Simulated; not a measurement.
## K on Ni(110): change of the work function

Wanted: Δφ(θ) for K/Ni(110), starting from the longbridge site.

Calculated with an electronic-structure code; plane-wave DFT, RPBE, built-in PAW.

Report form: the programs' logs are mostly left out.

### 1. The structure

The cell holds 5 atoms: 5 Ni. Cell: a = 3.520 Å, b = 2.489 Å, c = 22.978 Å, α = 90.0°, β = 90.0°, γ = 90.0°. Vacuum lies along c.

### 2. The clean slab

The bare slab comes first, as the zero from which every change is counted. The two lowest layers are held at bulk places and the upper ones relax. The dipole correction removes the false field that a one-sided slab makes across the periodic vacuum, so each face gets a flat vacuum level of its own.

Input file input.yaml:

```yaml
crystal:
  lattice:
    - [3.52, 0.0, 0.0]
    - [0.0, 2.4890158698, 0.0]
    - [0.0, 0.0, 22.9780317396]
  atoms:
    - { symbol: Ni, position: [0.0, 0.0, 0.3916784563], spin: 0.7 }
    - { symbol: Ni, position: [0.5, 0.5, 0.4458392281], spin: 0.7 }
    - { symbol: Ni, position: [0.0, 0.0, 0.5], spin: 0.7 }
    - { symbol: Ni, position: [0.5, 0.5, 0.5541607719], spin: 0.7 }
    - { symbol: Ni, position: [0.0, 0.0, 0.6083215437], spin: 0.7 }
magnetization:
  spin_polarized: true
kpoints:
  mp_grid: { grid: [9, 12, 1] }
hamiltonian:
  xc: rpbe
scf:
  occupations: { method: fermi_dirac, width: 0.1 }
  convergence: { dr2_threshold: 1.0e-08 }
efield:
  axis: 3
  dipole_correction: true
  ramp_position: 0.97
  ramp_width: 0.06
relax:
  f_tol: 0.02
  max_steps: 60
  constraints: [{ sites: [0, 1] }]
output:
  write_potential: true
  write_density: true
  volumetric_format: npy
```

Launch:

```
dft run input.yaml --threads 4 --pin off --max-ram 12288MiB --backend cpu --events-out ev --progress --plain --runs-dir out
```

Run time: 1.7 min. Hardware: 4 threads of Arm Neoverse V2, shared host; peak memory 0.9 GiB.

Relaxation path:

| step | energy less that of the first step (eV) | largest force component (eV/Å) |
| --- | --- | --- |
| 1 | 0.0000 | 0.6215 |
| 2 | -0.0173 | 0.4230 |
| 3 | -0.0320 | 0.0213 |
| 4 | -0.0321 | 0.0058 |

The run keeps the 4 symmetry operations that it works with, so distortions that break them were not tested.

The atoms that moved most (Å):

| atom | dx | dy | dz | length |
| --- | --- | --- | --- | --- |
| Ni4 | 0.000 | 0.000 | 0.081 | 0.081 |
| Ni5 | 0.000 | 0.000 | -0.034 | 0.034 |
| Ni3 | 0.000 | 0.000 | 0.005 | 0.005 |

The relaxed structure:

```xyz
5
Lattice="3.5200 0.0000 0.0000 0.0000 2.4890 0.0000 0.0000 0.0000 22.9780" Properties=species:S:1:pos:R:3
Ni    0.0000    0.0000    9.0000
Ni    1.7600    1.2445   10.2445
Ni    0.0000    0.0000   11.4941
Ni    1.7600    1.2445   12.8148
Ni    0.0000    0.0000   13.9436
```

This step gave:

- energy at zero smearing: -29221.4267 eV
- total moment: 3.606 μB
- site moments: 0.8157, 0.7042, 0.7381, 0.7002, 0.8169 μB
- work function, upper face: 4.373 eV
- work function, lower face: 4.323 eV
- dipole along the normal: -0.002400 e·Å
- step between the vacuum levels: 0.04958 eV

Running mean over 1.245 Å of the planar mean; the ramp of the sawtooth is left out. The electron's electrostatic potential energy less the Fermi level by z:

z (Å), electron's electrostatic potential energy less the Fermi level (eV) and a bar from the least value:
```
        4        4.3 ##############################
        5        4.3 ##############################
        6        4.3 ##############################
        7        4.1 #############################
        8        0.7 #######################
        9       -9.0 ####
       10      -10.3 ##
       11      -10.4 ##
       12       -9.6 ###
       13      -11.2 
       14       -9.3 ####
       15        1.2 ########################
       16        4.1 ##############################
       17        4.4 ##############################
       18        4.4 ##############################
       19        4.4 ##############################
```

Site moment by atom:

| atom | site moment (μB) |
| --- | --- |
| Ni1 | 0.816 |
| Ni2 | 0.704 |
| Ni3 | 0.738 |
| Ni4 | 0.700 |
| Ni5 | 0.817 |

The relaxation took 4 steps and lowered the energy by 0.032 eV; the largest force on the free atoms ends at 0.0058 eV/Å.

The work function of the upper face is 4.37 eV.

### 3. Adsorbate added, coverage 0.25 ML

System of this step: KNi20 (K/Ni(110)). The cell holds 21 atoms: 20 Ni and 1 K. Its edges and angles: a = 7.040 Å, b = 4.978 Å, c = 25.892 Å, α = 90.0°, β = 90.0°, γ = 90.0°. Vacuum lies along c.

The clean slab as it ended is repeated in the plane and the adsorbate is set on one face; the cell's size fixes the coverage, and the k-mesh shrinks with it to keep the sampling density about even. Adsorbate and upper layers relax, since the dipole depends on the height.

Input file input.yaml:

```yaml
crystal:
  lattice:
    - [7.04, 0.0, 0.0]
    - [0.0, 4.9780317396, 0.0]
    - [0.0, 0.0, 25.8916696966]
  atoms:
    - { symbol: Ni, position: [0.0, 0.0, 0.3476021479], spin: 0.82 }
    - { symbol: Ni, position: [0.25, 0.25, 0.3956681069], spin: 0.7 }
    - { symbol: Ni, position: [0.0, 0.0, 0.4439301997], spin: 0.74 }
    - { symbol: Ni, position: [0.25, 0.25, 0.4949377719], spin: 0.7 }
    - { symbol: Ni, position: [0.0, 0.0, 0.5385347875], spin: 0.82 }
    - { symbol: Ni, position: [0.0, 0.5, 0.3476021479], spin: 0.82 }
    - { symbol: Ni, position: [0.25, 0.75, 0.3956681069], spin: 0.7 }
    - { symbol: Ni, position: [0.0, 0.5, 0.4439301997], spin: 0.74 }
    - { symbol: Ni, position: [0.25, 0.75, 0.4949377719], spin: 0.7 }
    - { symbol: Ni, position: [0.0, 0.5, 0.5385347875], spin: 0.82 }
    - { symbol: Ni, position: [0.5, 0.0, 0.3476021479], spin: 0.82 }
    - { symbol: Ni, position: [0.75, 0.25, 0.3956681069], spin: 0.7 }
    - { symbol: Ni, position: [0.5, 0.0, 0.4439301997], spin: 0.74 }
    - { symbol: Ni, position: [0.75, 0.25, 0.4949377719], spin: 0.7 }
    - { symbol: Ni, position: [0.5, 0.0, 0.5385347875], spin: 0.82 }
    - { symbol: Ni, position: [0.5, 0.5, 0.3476021479], spin: 0.82 }
    - { symbol: Ni, position: [0.75, 0.75, 0.3956681069], spin: 0.7 }
    - { symbol: Ni, position: [0.5, 0.5, 0.4439301997], spin: 0.74 }
    - { symbol: Ni, position: [0.75, 0.75, 0.4949377719], spin: 0.7 }
    - { symbol: Ni, position: [0.5, 0.5, 0.5385347875], spin: 0.82 }
    - { symbol: K, position: [0.25, 0.0, 0.6523978521] }
magnetization:
  spin_polarized: true
kpoints:
  mp_grid: { grid: [5, 6, 1] }
hamiltonian:
  xc: rpbe
scf:
  occupations: { method: fermi_dirac, width: 0.1 }
  convergence: { dr2_threshold: 1.0e-08 }
efield:
  axis: 3
  dipole_correction: true
  ramp_position: 0.97
  ramp_width: 0.06
relax:
  f_tol: 0.02
  max_steps: 60
  constraints: [{ sites: [0, 1, 5, 6, 10, 11, 15, 16] }]
output:
  bader: true
  dos: { projected: true, e_range: [-8, 4] }
  write_potential: true
  write_density: true
  volumetric_format: npy
  elf: true
```

It took 30 min on 4 threads; peak memory 6.8 GiB; 2 h of CPU time.

Relaxation path:

```csv
step,energy less that of the first step (eV),largest force component (eV/Å)
1,0.0000,0.4762
2,-0.0482,0.4326
3,-0.1308,0.2643
4,-0.1685,0.0401
5,-0.1689,0.1085
6,-0.1727,0.0184
```

Forces are held to the 4 operations that the run works with; a distortion that breaks them can't arise in this run.

The atoms that moved most (Å):

| atom | dx | dy | dz | length |
| --- | --- | --- | --- | --- |
| K21 | 0.000 | 0.000 | -0.527 | 0.527 |
| Ni5 | -0.090 | 0.000 | -0.029 | 0.094 |
| Ni15 | 0.090 | 0.000 | -0.029 | 0.094 |
| Ni4 | 0.000 | -0.004 | 0.073 | 0.073 |
| Ni9 | 0.000 | 0.004 | 0.073 | 0.073 |
| Ni19 | 0.000 | -0.017 | -0.056 | 0.059 |
| Ni14 | 0.000 | 0.017 | -0.056 | 0.059 |
| Ni10 | -0.035 | 0.000 | 0.039 | 0.052 |

The relaxed structure:

```cif
data_structure
_symmetry_space_group_name_H-M 'P 1'
_symmetry_Int_Tables_number 1
_cell_length_a 7.0400
_cell_length_b 4.9780
_cell_length_c 25.8917
_cell_angle_alpha 90.000
_cell_angle_beta 90.000
_cell_angle_gamma 90.000
_cell_volume 907.38
loop_
_atom_site_label
_atom_site_type_symbol
_atom_site_fract_x
_atom_site_fract_y
_atom_site_fract_z
_atom_site_occupancy
Ni1 Ni 0.00000 0.00000 0.34760 1
Ni2 Ni 0.25000 0.25000 0.39567 1
Ni3 Ni 0.00290 0.00000 0.44320 1
Ni4 Ni 0.25000 0.24913 0.49775 1
Ni5 Ni 0.98722 0.00000 0.53742 1
Ni6 Ni 0.00000 0.50000 0.34760 1
Ni7 Ni 0.25000 0.75000 0.39567 1
Ni8 Ni 0.00380 0.50000 0.44391 1
Ni9 Ni 0.25000 0.75087 0.49775 1
Ni10 Ni 0.99499 0.50000 0.54002 1
Ni11 Ni 0.50000 0.00000 0.34760 1
Ni12 Ni 0.75000 0.25000 0.39567 1
Ni13 Ni 0.49710 0.00000 0.44320 1
Ni14 Ni 0.75000 0.25349 0.49276 1
Ni15 Ni 0.51278 0.00000 0.53742 1
Ni16 Ni 0.50000 0.50000 0.34760 1
Ni17 Ni 0.75000 0.75000 0.39567 1
Ni18 Ni 0.49620 0.50000 0.44391 1
Ni19 Ni 0.75000 0.74651 0.49276 1
Ni20 Ni 0.50501 0.50000 0.54002 1
K21 K 0.25000 0.00000 0.63204 1
```

Numbers from this step:

```yaml
energy_at_zero_smearing: -118428.7004 eV
total_moment: 13.74 μB
work_function_upper_face: 1.543 eV
work_function_lower_face: 4.320 eV
dipole_along_the_normal: 0.5377 e·Å
step_between_the_vacuum_levels: -2.777 eV
```

Running mean over 1.245 Å of the planar mean; the ramp of the sawtooth is left out. Table of electron's electrostatic potential energy less the Fermi level by z:

```
z (Å)  electron's electrostatic potential energy less the Fermi level (eV)
  3.5                                                                 4.32
  4.0                                                                 4.32
  4.5                                                                 4.32
  5.0                                                                 4.32
  5.5                                                                 4.31
  6.0                                                                 4.30
  6.5                                                                 4.24
  7.0                                                                 4.05
  7.5                                                                 3.41
  8.0                                                                0.689
  8.5                                                                -4.84
  9.0                                                                -9.05
  9.5                                                                -10.1
 10.0                                                                -10.3
 10.5                                                                -10.5
 11.0                                                                -10.5
 11.5                                                                -10.1
 12.0                                                                -9.45
 12.5                                                                -9.74
 13.0                                                                -11.1
 13.5                                                                -11.5
 14.0                                                                -9.41
 14.5                                                                -4.43
 15.0                                                                0.511
 15.5                                                                 1.49
 16.0                                                                0.222
 16.5                                                               -0.545
 17.0                                                             -0.00255
 17.5                                                                0.866
 18.0                                                                 1.28
 18.5                                                                 1.41
 19.0                                                                 1.47
 19.5                                                                 1.50
 20.0                                                                 1.52
 20.5                                                                 1.53
 21.0                                                                 1.54
 21.5                                                                 1.54
 22.0                                                                 1.54
 22.5                                                                 1.54
```

The density of states has structure finer than the step of the table below, so its rows give means over 0.5 eV, whole bins alone (the curve runs from -8 to 1.98 eV). Peaks (eV: height): total -2.26: 63.5, -2.17: 72.2, -1.50: 72.9, -1.38: 89.7, -1.23: 74.3, -0.87: 88.1, -0.75: 96.2; up -3.01: 44.5, -2.26: 42.5, -2.17: 48.2, -1.50: 42.6, -1.38: 41.9, -0.87: 55.5, -0.75: 61.0; down -1.38: 47.8, -1.23: 45.5, -0.54: 36.4, -0.12: 44.1, 0.00: 44.9, 0.15: 45.9, 0.30: 38.1.

Table of density of states by energy, zero at the Fermi level; means over each step; values in states/eV a cell:

```csv
energy (eV),total,up,down
-7.5,1.44,0.738,0.698
-7.0,1.55,0.760,0.786
-6.5,2.26,1.12,1.14
-6.0,2.92,1.49,1.43
-5.5,4.44,2.39,2.06
-5.0,4.36,2.62,1.74
-4.5,8.38,5.46,2.93
-4.0,19.1,12.6,6.46
-3.5,28.0,17.9,10.2
-3.0,36.7,21.4,15.3
-2.5,41.9,25.0,16.9
-2.0,51.3,29.5,21.8
-1.5,59.4,30.0,29.4
-1.0,64.3,37.4,26.9
-0.5,50.4,20.6,29.8
0.0,40.2,3.89,36.3
0.5,14.7,3.48,11.2
1.0,9.39,4.47,4.92
1.5,8.93,4.16,4.78
```

Projected DOS per atom over height of the atomic layer and energy from the Fermi level. Layers: Ni4 Ni4 Ni4 Ni4 Ni4 K from below.

Ten even steps from '_' (0.00 states/eV) to '@' (3.97 states/eV), each cell a mean:
```
____________
__________..
__________::
::::::::::..
++==--==++__
**++**++**__
@@##**##@@__
@@**##**%%__
**++==++**__
****++****__
==++==++==__
::======--__
..--==--::__
..::--::..__
__......____
____________
____________
____________
____________
____________
____________
____________
```
Columns: height of the atomic layer (Å) from 9 to 16.4 (not evenly spaced); rows upwards: energy from the Fermi level (eV) from -7.96 to 1.95.

Projected DOS per atom, spin up over height of the atomic layer and energy from the Fermi level. Layers: Ni4 Ni4 Ni4 Ni4 Ni4 K from below.

Ten even steps from '0' (0.00 states/eV) to '9' (2.35 states/eV), each cell a mean:
```
000000
000000
000002
000001
000000
344440
986790
956570
643560
666560
553540
243430
244420
123210
011100
000000
000000
000000
000000
000000
000000
000000
```
Columns: height of the atomic layer (Å) from 9 to 16.4 (not evenly spaced); rows upwards: energy from the Fermi level (eV) from -7.96 to 1.95.

Projected DOS per atom, spin down over height of the atomic layer and energy from the Fermi level. Layers: Ni4 Ni4 Ni4 Ni4 Ni4 K from below.

Ten even steps from '0' (0.00 states/eV) to '9' (2.12 states/eV), each cell a mean:
```
000000
000000
000002
434331
975790
856570
744570
767670
554550
453550
243420
133320
123210
011100
000000
000000
000000
000000
000000
000000
000000
000000
```
Columns: height of the atomic layer (Å) from 9 to 16.4 (not evenly spaced); rows upwards: energy from the Fermi level (eV) from -7.96 to 1.95.

Site moment by atom:

```csv
atom,site moment (μB)
Ni1,0.818
Ni2,0.695
Ni3,0.717
Ni4,0.677
Ni5,0.713
Ni6,0.816
Ni7,0.695
Ni8,0.716
Ni9,0.677
Ni10,0.761
Ni11,0.818
Ni12,0.702
Ni13,0.717
Ni14,0.679
Ni15,0.713
Ni16,0.816
Ni17,0.702
Ni18,0.716
Ni19,0.679
Ni20,0.761
K21,-0.008
```

Spin density in the ca plane at fractional y = 0.000, with atoms of Ni and K within 0.2 Å of it.

Ten even steps from '0' (0.0 e/Å³) to '9' (2.5 e/Å³), each cell a mean:
```
00002510000341000154100000000000000000000000
00000000000000000000000000000000000000000000
00000000000000000000000000000000000000000000
00000000000000000000000000000000000000000000
00000000000000000000000000000000000000000000
00000000000000000000000000000000000000000000
00000000000000000000000000000000000000000000
00000000000000000000000000000000000000000000
00003510000341000155100000000000000000000000
00015930001682000164000000000000000000000000
00001100000110000000000000000000000000000000
00000000000000000000000000000000000000000000
00000000000000000000000000000000000000000000
00000000000000000000000000000000000000000000
00000000000000000000000000000000000000000000
00000000000000000000000000000000000000000000
00000000000000000000000000000000000000000000
00001200000110000010000000000000000000000000
00015930001682000164000000000000000000000000
```
Columns run along c (16.0 Å, from fractional 0.28 to 0.90 of the cell), rows up along a (7.0 Å). Atoms in or near the plane, at fractional coordinates: Ni at (0.35, 0.00), Ni at (0.44, 0.00), Ni at (0.54, 0.99), Ni at (0.35, 0.50), Ni at (0.44, 0.50), Ni at (0.54, 0.51), K at (0.63, 0.25).

ELF of down spins in the ca plane at fractional y = 0.000, with atoms of Ni and K within 0.2 Å of it. It is the smooth field of the valence electrons, not physical close to the nuclei.

Values, 10 rows by 16 columns, each cell a mean:
```
0.06 0.28 0.28 0.25 0.35 0.23 0.36 0.24 0.15 0.06 0.03 0.04 0.03 0.01 0.00 0.00
0.07 0.15 0.29 0.31 0.22 0.32 0.26 0.14 0.11 0.06 0.03 0.01 0.01 0.00 0.00 0.00
0.08 0.22 0.31 0.29 0.26 0.30 0.32 0.21 0.10 0.04 0.02 0.01 0.00 0.00 0.00 0.00
0.07 0.15 0.26 0.30 0.21 0.30 0.24 0.13 0.12 0.07 0.03 0.02 0.01 0.00 0.00 0.00
0.06 0.35 0.32 0.24 0.45 0.22 0.42 0.29 0.15 0.04 0.02 0.05 0.04 0.02 0.00 0.00
0.05 0.27 0.28 0.25 0.37 0.24 0.29 0.23 0.11 0.27 0.07 0.04 0.10 0.05 0.01 0.00
0.07 0.15 0.29 0.31 0.21 0.31 0.29 0.17 0.45 0.83 0.39 0.03 0.14 0.08 0.02 0.00
0.08 0.22 0.31 0.30 0.25 0.29 0.32 0.18 0.62 0.75 0.52 0.03 0.14 0.09 0.02 0.00
0.06 0.15 0.27 0.30 0.21 0.30 0.26 0.16 0.33 0.76 0.29 0.03 0.13 0.07 0.01 0.00
0.05 0.35 0.32 0.24 0.47 0.23 0.36 0.27 0.11 0.11 0.03 0.05 0.09 0.04 0.01 0.00
```
Columns run along c (16.0 Å, from fractional 0.28 to 0.90 of the cell), rows up along a (7.0 Å). Atoms in or near the plane, at fractional coordinates: Ni at (0.35, 0.00), Ni at (0.44, 0.00), Ni at (0.54, 0.99), Ni at (0.35, 0.50), Ni at (0.44, 0.50), Ni at (0.54, 0.51), K at (0.63, 0.25).

Electrostatic potential energy in the ca plane at fractional y = 0.000, with atoms of Ni and K within 0.2 Å of it. With pseudopotentials it is smooth inside the atoms' cores, unlike the true potential.

Values in eV, 10 rows by 16 columns, each cell a mean:
```
  4 -31 -24  -7 -41  -3 -37 -24   5   5   5   5   5   5   5   5
  6   2   2   3   1   3  -1   2   6   6   5   5   5   5   5   5
  6   6   4   2   5   2   4   6   6   6   5   5   5   5   5   5
  5  -4  -2   2  -6   2  -8  -3   6   6   5   5   5   5   5   5
  3 -39 -32 -12 -52  -6 -44 -30   4   5   4   5   5   5   5   5
  4 -31 -24  -8 -44  -3 -27 -17   2   0   3   4   5   5   5   5
  5   2   2   2   0   3   2   3  -8 -27  -1   4   4   5   5   5
  6   6   4   2   5   2   4   5 -17 -44  -5   3   4   5   5   5
  5  -4  -2   1  -8   3  -1   1  -4 -16   0   4   4   5   5   5
  3 -39 -32 -12 -53  -6 -38 -25   3   2   3   4   5   5   5   5
```
Columns run along c (16.0 Å, from fractional 0.28 to 0.90 of the cell; values clipped at the 3rd and 97th percentile), rows up along a (7.0 Å). Atoms in or near the plane, at fractional coordinates: Ni at (0.35, 0.00), Ni at (0.44, 0.00), Ni at (0.54, 0.99), Ni at (0.35, 0.50), Ni at (0.44, 0.50), Ni at (0.54, 0.51), K at (0.63, 0.25).

The relaxation took 6 steps and lowered the energy by 0.17 eV; the largest force on the free atoms ends at 0.018 eV/Å.

By hand: a sheet of dipoles makes a step −p/(ε₀A) in the electron's potential. With e/ε₀ = 180.95 V·Å, p = 0.5377 e·Å and A = 35.05 Å², that is −180.95 × (0.5377) / 35.05 = -2.776 eV, and the two vacuum levels of the run differ by -2.777 eV.

The covered face has 1.54 eV, -2.83 eV against the clean one; the bare back face has moved by -0.00 eV, a measure of how thin the slab is.

(Part 1 of 3 ends here.)

[Logs are printed without paths, hosts, clocks, repeated set-up lines and the standing remarks that a program may print on its own settings, such as how far it seeks lower states.]

[Hosts, paths, dates, database ids (printed as entryN), source tags and the programs' standing remarks are cut or masked in the printed files.]

[Maps of the electrostatic potential energy from the program leave out the sawtooth potential of an applied field or a dipole correction, so their vacuum need not be flat; planar profiles and work functions include it.]

[The density of states shown here was stored with 400 of the rows of the run's finer table, so its peaks can read low, often by over a quarter, or be missed, and its means over a window can be off by a tenth or more.]
